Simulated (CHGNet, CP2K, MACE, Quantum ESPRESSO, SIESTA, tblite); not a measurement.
# How strongly do the parts of h-BN/Zr2CO2 MXene heterobilayer (59 atoms) bind? Programs compared

Aim: the interaction energy between the parts of h-BN/Zr2CO2 MXene heterobilayer (59 atoms) at a plane-wave level, and what other programs and methods make of it.

The results are calculated values.

### Step 1. The structure

The cell holds 59 atoms (12 B, 12 N, 7 C, 14 Zr and 14 O), with edges of 8.72, 8.72 and 21.68 Å. Recipe: 12 cells of h-BN (a = 2.504 Å, strained +0.48 %) and 7 cells of Zr2CO2 MXene (a = 3.31 Å, -0.48 %) on one hexagonal cell, twist 10.89 deg; facing planes 3.08 Å apart; 14 Å of vacuum; displaced by a Gaussian of 0.01 Å. Regions: layer 1, 24 atoms; layer 2, 35 atoms.

### Step 2. The reference input

Quantum ESPRESSO 7.5: Kohn-Sham DFT, PBE+D3(BJ), SSSP efficiency 1.3.0 pseudopotentials, plane waves. Its input, pw.in, for the unchanged cell:

```
&control
  calculation = 'scf'
  pseudo_dir = './pseudo'
  outdir = './tmp'
  disk_io = 'none'
  tprnfor = .true.
/
&system
  ibrav = 0
  nat = 59
  ntyp = 5
  ecutwfc = 60
  ecutrho = 480
  nosym = .true.
  occupations = 'smearing'
  smearing = 'fd'
  degauss = 0.003675
  vdw_corr = 'dft-d3'
  dftd3_version = 4
  dftd3_threebody = .false.
/
&electrons
  conv_thr = 2.9e-07
  electron_maxstep = 100
  mixing_beta = 0.2
  mixing_mode = 'local-TF'
  diagonalization = 'david'
/
ATOMIC_SPECIES
B 10.810 B.upf
N 14.007 N.upf
C 12.011 C.upf
Zr 91.224 Zr.upf
O 15.999 O.upf
CELL_PARAMETERS angstrom
8.71580 0.00000 0.00000
-4.35790 7.54810 0.00000
0.00000 0.00000 21.68000
ATOMIC_POSITIONS crystal
B 0.16724 0.66643 0.32300
N 0.16616 0.50017 0.32382
B 0.33288 0.00068 0.32287
N 0.33176 0.83144 0.32209
[... 53 atom lines left out ...]
O 0.97374 0.50061 0.67679
O 0.93127 0.69163 0.46493
K_POINTS gamma
```

```console
$ OMP_NUM_THREADS=1 mpirun -np 2 pw.x -in pw.in > output.txt
```

Run time: 15 min. Hardware: 2 MPI ranks of Arm Neoverse V1, shared host; peak memory 3.8 GiB.

It converged with an r.m.s. force component of 0.41 eV/Å.

### Step 3. Programs and settings

Every level solves the same cells as single points, and levels with atom-centred bases add cells with ghost atoms. CPU time is summed over a level's finished runs, on a host shared with the other runs, so it is rough; the force column is the median over cells of the r.m.s. difference of force components from the reference.

```
                        level                       basis or training data  k-points  runs finished  CPU time  peak memory (GiB)  force difference (meV/Å)
               QE, PBE+D3(BJ)      plane waves, SSSP efficiency, 60/480 Ry         Γ         3 of 3    54 min                3.8                 reference
CP2K double zeta, BLYP+D3(BJ)  DZVP-MOLOPT-SR, GTH-BLYP potentials, 600 Ry         Γ         5 of 5         -                  -                        89
              tblite GFN1-xTB   tight binding with its own dispersion term         Γ         3 of 3         -                  -                       421
                 CHGNet 0.3.0           trained on PBE(+U) plane-wave data         -         3 of 3         -                  -                       393
           MACE MP-0b3 medium           trained on PBE(+U) plane-wave data         -         3 of 3         -                  -                       344
```

The reference's own r.m.s. force component runs from 254 to 565 meV/Å over these cells.

### Step 4. Interaction energy

Whole cell less its two parts, each frozen at its place in the whole and solved in the same cell at the same level, so that each level's energy zero cancels. The face is 65.79 Å²; the nearest atoms of the two parts stand 3.09 Å apart. Counterpoise: each part solved again with the other's basis functions left in place, without its atoms.

```
                        level  interaction (eV)  per area (meV/Å²)  with counterpoise (meV/Å²)  pairwise dispersion term (meV/Å²)  the rest (meV/Å²)  net force on the upper part, outwards (eV/Å)
               QE, PBE+D3(BJ)            -1.289              -19.6                           -                              -23.7                4.1                                          0.02
CP2K double zeta, BLYP+D3(BJ)            -2.358              -35.8                       -34.5                              -44.4                8.6                                         -2.56
              tblite GFN1-xTB             0.501                7.6                           -                                  -                  -                                         -1.43
                 CHGNet 0.3.0            -0.107               -1.6                           -                                  -                  -                                          0.74
           MACE MP-0b3 medium            -0.698              -10.6                           -                                  -                  -                                          1.72
```

The rest is the uncorrected interaction less the dispersion term. Worked for the reference: -33011.0251 eV for the whole, less -4372.0089 and -28637.7270 eV for the parts, leaves -1.2892 eV; over 65.79 Å² that is -19.6 meV/Å², or -0.31 J/m².

### Step 5. Gaps

Highest filled to lowest empty Kohn-Sham level on the runs' k-points, in eV; a dash marks partly filled levels or a spacing under 0.15 eV.

```
                        level  whole  lower part  upper part
               QE, PBE+D3(BJ)   1.64        4.56        1.64
CP2K double zeta, BLYP+D3(BJ)   1.51        4.65        1.67
```

### Step 6. Findings

With plane waves (PBE+D3(BJ)) the parts bind by 19.6 meV/Å² at this geometry: the dispersion term gives -23.7 and the rest 4.1 meV/Å². Other functionals: CP2K double zeta, BLYP+D3(BJ) -35.8 (-34.5 with counterpoise) meV/Å². The learned potentials give -1.6 (CHGNet 0.3.0) and -10.6 (MACE MP-0b3 medium) meV/Å². They carry no dispersion term, so the fair yardstick is the reference without it, 4.1 meV/Å². MACE MP-0b3 medium lies over 10 meV/Å² from it.

tblite GFN1-xTB gives 7.6 meV/Å², the wrong sign. The gap of the whole cell runs from 1.51 to 1.64 eV over the DFT levels.

Caveats: The parts are frozen, so their deformation isn't counted. Without counterpoise, atom-centred bases tend to overbind, since each part borrows the other's functions; counterpoise can overcorrect a small basis. The parts also feel their periodic images across the vacuum, and no dipole correction is made. No level relaxed the geometry, so these aren't equilibrium binding energies. The reference samples only Γ, in a cell whose shortest periodic width is 8 Å. The reference isn't exact: its cutoffs and mesh weren't converged further here. The learned potentials mimic data converged in k, so the sampling error of the reference's coarse mesh counts against them here, while programs on the same mesh share it. Where levels are smeared, the DFT runs use Fermi–Dirac occupations at 580 K (0.05 eV), and energies are free energies.

[Logs are printed without paths, hosts, clocks, repeated set-up lines and the standing remarks that a program may print on its own settings, such as how far it seeks lower states.]

[Hosts, paths, dates, database ids (printed as entryN), source tags and the programs' standing remarks are cut or masked in the printed files.]
